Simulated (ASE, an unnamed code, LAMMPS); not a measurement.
# A ladder of settings on 1/2<110> screw dislocation dipole in Si (shuffle set) (120 atoms), part 2 of 2

One fixed geometry of 1/2<110> screw dislocation dipole in Si (shuffle set) (120 atoms) is solved on a ladder of settings. A setting counts as converged where the r.m.s. difference of forces stays under 1 % of the r.m.s. force.

unnamed code; Kohn-Sham DFT, PBE, PAW (set soft_2), plane waves.

The cell: 120 Si. The cell is under 6 Å thick along one periodic direction. The host structure and its lattice constant were typed by rule, without a check against the phase diagram.

So far. Step 7 (Γ point alone): Forces differ from the reference by 170 meV/Å r.m.s., 180 % of their size, far over a tolerance of 1 %; the energy by +1377 meV/atom and the pressure by +8.2 GPa. The setting is coarser than the default on purpose. Step 8 (Cutoff 200 eV): Forces differ from the reference by 24 meV/Å r.m.s., 25 % of their size, far over a tolerance of 1 %; the energy by +145 meV/atom and the pressure by +1.8 GPa. The setting is coarser than the default on purpose.

## Step 10: What the reference run shows (continued)

Valence density in the ab plane at fractional z = 0.161, with atoms of Si within 0.2 Å of it. It is the smooth field of the valence electrons, not physical close to the nuclei.

Values in e/Å³, 13 rows by 16 columns, each cell a mean:
```
0.04 0.20 0.29 0.39 0.27 0.24 0.08 0.06 0.28 0.30 0.38 0.23 0.19 0.05 0.10 0.28
0.08 0.16 0.37 0.22 0.05 0.08 0.11 0.08 0.21 0.37 0.14 0.05 0.08 0.10 0.11 0.36
0.32 0.33 0.33 0.35 0.11 0.16 0.40 0.29 0.23 0.39 0.28 0.10 0.22 0.41 0.32 0.29
0.34 0.13 0.08 0.17 0.12 0.05 0.12 0.15 0.08 0.13 0.23 0.10 0.07 0.19 0.15 0.06
0.39 0.30 0.16 0.31 0.35 0.11 0.11 0.36 0.32 0.32 0.37 0.25 0.08 0.21 0.41 0.23
0.15 0.26 0.13 0.08 0.10 0.07 0.07 0.30 0.42 0.13 0.07 0.07 0.05 0.11 0.39 0.29
0.11 0.30 0.32 0.13 0.14 0.33 0.31 0.36 0.32 0.17 0.05 0.18 0.27 0.35 0.34 0.37
0.04 0.11 0.27 0.14 0.08 0.25 0.24 0.12 0.13 0.10 0.04 0.13 0.31 0.22 0.11 0.15
0.24 0.28 0.36 0.32 0.10 0.19 0.36 0.19 0.16 0.32 0.24 0.14 0.32 0.34 0.15 0.23
0.36 0.24 0.16 0.16 0.07 0.09 0.31 0.28 0.12 0.19 0.20 0.09 0.16 0.32 0.18 0.11
0.31 0.19 0.04 0.09 0.19 0.22 0.32 0.32 0.11 0.05 0.17 0.21 0.22 0.31 0.29 0.07
0.20 0.13 0.04 0.13 0.31 0.35 0.25 0.21 0.09 0.04 0.23 0.35 0.32 0.22 0.21 0.07
0.03 0.08 0.13 0.20 0.36 0.30 0.06 0.04 0.11 0.14 0.27 0.36 0.21 0.04 0.06 0.12
```
Columns run along a (16.0 Å, from fractional 0.26 to 0.74 of the cell), rows up along b (18.9 Å). Atoms in or near the plane, at fractional coordinates: Si at (0.60, 0.00), Si at (0.40, 0.00), Si at (0.40, 0.13), Si at (0.73, 0.96), Si at (0.27, 0.17).

Electrostatic potential energy in the ab plane at fractional z = 0.161, with atoms of Si within 0.2 Å of it. With pseudopotentials it is smooth inside the atoms' cores, unlike the true potential.

Ten even steps from '0' (-38 eV) to '9' (10 eV), each cell a mean:
```
99998400268621379999998510058731158999999720
99998521379999999999999732268998999999999731
99999888899999999999999988899999999999999987
88898632589999999999999854579999999998899730
11478754689999998866789876788999999864478852
33589999999999999887789999998999999875679999
88999999999999999999999999998999999999999999
44689999876789999999988899853478999998899999
55788999866789999998731368864578999999865578
99988999999999999999742378999999999999865578
99999999999999999999877789999999999999987789
99888899999999988898610058999999988889720048
99998877889998731378732368999999720148853468
99999887899999854589999999999999842368999999
99999988999999999999999999999999998899999999
88898743589999988899999988889999987789999987
00378755689999998876789988888899988887789987
22479999999999999876789999998899999987789999
77899999999999999988899999999999999998899999
00269999999987898620268999999988899852268999
11379999998400168632379999999730158853368999
99999999998521369999999999999742268999999999
99999999999877789999999999999987789999999999
99999988898400168999999987888610038999999988
```
Columns run along a (16.0 Å, from fractional 0.26 to 0.74 of the cell; values clipped at the 3rd and 97th percentile), rows up along b (18.9 Å). Atoms in or near the plane, at fractional coordinates: Si at (0.60, 0.00), Si at (0.40, 0.00), Si at (0.40, 0.13), Si at (0.73, 0.96), Si at (0.27, 0.17).

Löwdin charges run from -0.00 to +0.06 e, about a mean that is the spilled charge alone. Within 0.4 eV of the Fermi level the largest share is Si p (88 % of the projected weight).

## Step 11: Distances and neighbours

These statistics describe the geometry on which the runs were made.

Density 2.33 g/cm³, 20.02 Å³ an atom.

Pair distribution function in bins of 0.1 Å:

| r (Å) | total |
| --- | --- |
| 2.25 | 0.00 |
| 2.35 | 10.70 |
| 2.45 | 0.54 |
| 2.55 | 0.00 |
| 2.65 | 0.00 |
| 2.75 | 0.00 |
| 2.85 | 0.13 |
| 2.95 | 0.00 |
| 3.05 | 0.00 |
| 3.15 | 0.11 |
| 3.25 | 0.00 |
| 3.35 | 0.00 |
| 3.45 | 0.18 |
| 3.55 | 0.17 |
| 3.65 | 0.64 |
| 3.75 | 2.26 |
| 3.85 | 6.82 |
| 3.95 | 1.98 |
| 4.05 | 0.65 |
| 4.15 | 0.38 |
| 4.25 | 0.56 |
| 4.35 | 1.38 |
| 4.45 | 2.09 |
| 4.55 | 2.83 |
| 4.65 | 1.40 |
| 4.75 | 0.56 |
| 4.85 | 0.18 |
| 4.95 | 0.17 |
| 5.05 | 0.21 |
| 5.15 | 0.24 |
| 5.25 | 0.42 |
| 5.35 | 0.37 |
| 5.45 | 1.08 |
| 5.55 | 0.48 |
| 5.65 | 0.60 |
| 5.75 | 0.51 |
| 5.85 | 1.18 |
| 5.95 | 2.54 |
| 6.05 | 0.73 |
| 6.15 | 0.34 |
| 6.25 | 0.33 |
| 6.35 | 0.58 |
| 6.45 | 0.79 |
| 6.55 | 1.49 |

Bonds by pair of elements; cutoffs follow the first minimum of g(r), held within bounds set by covalent radii, and pairs that aren't listed don't count as bonded:

| pair A-B | cutoff (Å) | bonds | mean length (Å) | spread (Å) | shortest (Å) | B about A | A about B |
| --- | --- | --- | --- | --- | --- | --- | --- |
| Si-Si | 2.68 | 238 | 2.36 | 0.025 | 2.30 | 3.97 | 3.97 |

How many atoms have how many bonded neighbours:

| element | mean | 3 | 4 |
| --- | --- | --- | --- |
| Si | 3.97 | 4 | 116 |

Rings of the network by King's shortest-path rule, up to 12 atoms, one path for each pair of neighbours; H, halogens, alkali and alkaline-earth atoms are left out, and the last column divides by all other atoms, bonded or not:

| ring size (atoms) | rings | per network atom |
| --- | --- | --- |
| 6 | 228 | 1.9 |
| 8 | 4 | 0.033 |

With the cutoffs above, 97 % of Si atoms have 4 bonded neighbours. Rings of 6 atoms are the most common (98 % of those counted); sizes run from 6 to 8.

A closer look about Si28, which has 3 bonded neighbours where the commonest count for Si is 4: 9 atoms, nearest first, numbered in the order of the input, with positions taken from that point.

| atom | x | y | z | distance (Å) | bonds | Löwdin charge (e) | Fx | Fy | Fz (eV/Å) |
| --- | --- | --- | --- | --- | --- | --- | --- | --- | --- |
| Si28 | 0.00 | 0.00 | 0.00 | 0.00 | 3 | 0.00 | -0.590 | -0.045 | 0.028 |
| Si29 | 2.16 | 0.84 | 0.51 | 2.38 | 4 | 0.06 | -0.144 | 0.022 | 0.000 |
| Si41 | -1.21 | 0.69 | 1.93 | 2.38 | 4 | 0.06 | 0.422 | 0.109 | -0.040 |
| Si41 | -1.21 | 1.08 | -1.89 | 2.49 | 4 | 0.06 | 0.422 | 0.109 | -0.040 |
| Si27 | -0.12 | -1.84 | -2.12 | 2.81 | 3 | 0.00 | 0.589 | 0.046 | -0.054 |
| Si27 | -0.12 | -2.23 | 1.70 | 2.81 | 3 | 0.00 | 0.589 | 0.046 | -0.054 |
| Si16 | 1.09 | -2.90 | -0.36 | 3.12 | 4 | 0.06 | -0.423 | -0.107 | -0.047 |
| Si18 | 3.30 | 0.24 | -1.39 | 3.59 | 4 | 0.03 | -0.097 | -0.059 | 0.105 |
| Si40 | -3.39 | -0.02 | 1.32 | 3.64 | 4 | 0.02 | 0.073 | 0.002 | -0.034 |

The column of bonds counts only the pairs Si-Si within 2.68 Å; other neighbours, such as metal atoms beside each other in a compound, aren't counted, and periodic images can show an atom twice.

## Step 12: Summary of results

```yaml
free_energy_per_atom: -635.7234 eV/atom
density: 2.329 g/cm³
pressure: 1.188 GPa
r_m_s_force_component: 0.09463 eV/Å
wall_time_of_the_6_dft_runs: 25 min
```

In words: No finished run tests a higher cutoff or a denser k-mesh on its own, so convergence there is open, and in a cell without a clear gap sampling can be the largest error. Of the numerical variants, cutoff 350 eV (0.50 %) stays within 1 % of the reference; cutoff 200 eV (25 %) and Γ point alone (180 %) lie over 1 %. Among the changes of functional, dispersion, potentials or spin set against this reference, functional r2SCAN (500 eV) moves the forces most, by 33 meV/Å r.m.s. (35 %).

6 levels are partly filled, by over 2 % (on the run's k-points): no clear gap opens at this level. Levels of broken or missing bonds inside a gap of the host would look the same. With the cutoffs above, 97 % of Si atoms have 4 bonded neighbours.

Wall times in the study that this comes from, which may hold more runs than are used here (Si, 120 atoms), on shared hosts:

| program | run | level | k-mesh | cutoff | hardware | wall time |
| --- | --- | --- | --- | --- | --- | --- |
| ASE | building the cell | – | – | – | 1 thread of Intel Xeon at 2.80GHz (Skylake/Cascade Lake) | 0.68 s |
| unnamed code | SCF and DOS | PBE | 1×1×4 | 420 eV | 4 threads of Arm Neoverse V1 | 3.3 min |
| unnamed code | SCF and DOS | PBE | 1×1×4 | 489.8 eV | 4 threads of Arm Neoverse V1 | 5.5 min |
| unnamed code | SCF and DOS | r2SCAN | 1×1×4 | 500 eV | 4 threads of Arm Neoverse V1 | 12 min |
| unnamed code | SCF and DOS | PBE | 1×1×4 | 350 eV | 4 threads of Arm Neoverse V1 | 2.4 min |
| unnamed code | SCF and DOS (altered settings) | PBE | 1×1×1 | 420 eV | 4 threads of Arm Neoverse V1 | 43 s |
| unnamed code | SCF and DOS (altered settings) | PBE | 1×1×4 | 200 eV | 4 threads of Arm Neoverse V1 | 68 s |

[Logs are printed without paths, hosts, clocks, repeated set-up lines and the standing remarks that a program may print on its own settings, such as how far it seeks lower states.]

[Hosts, paths, dates, database ids (printed as entryN), source tags and the programs' standing remarks are cut or masked in the printed files.]
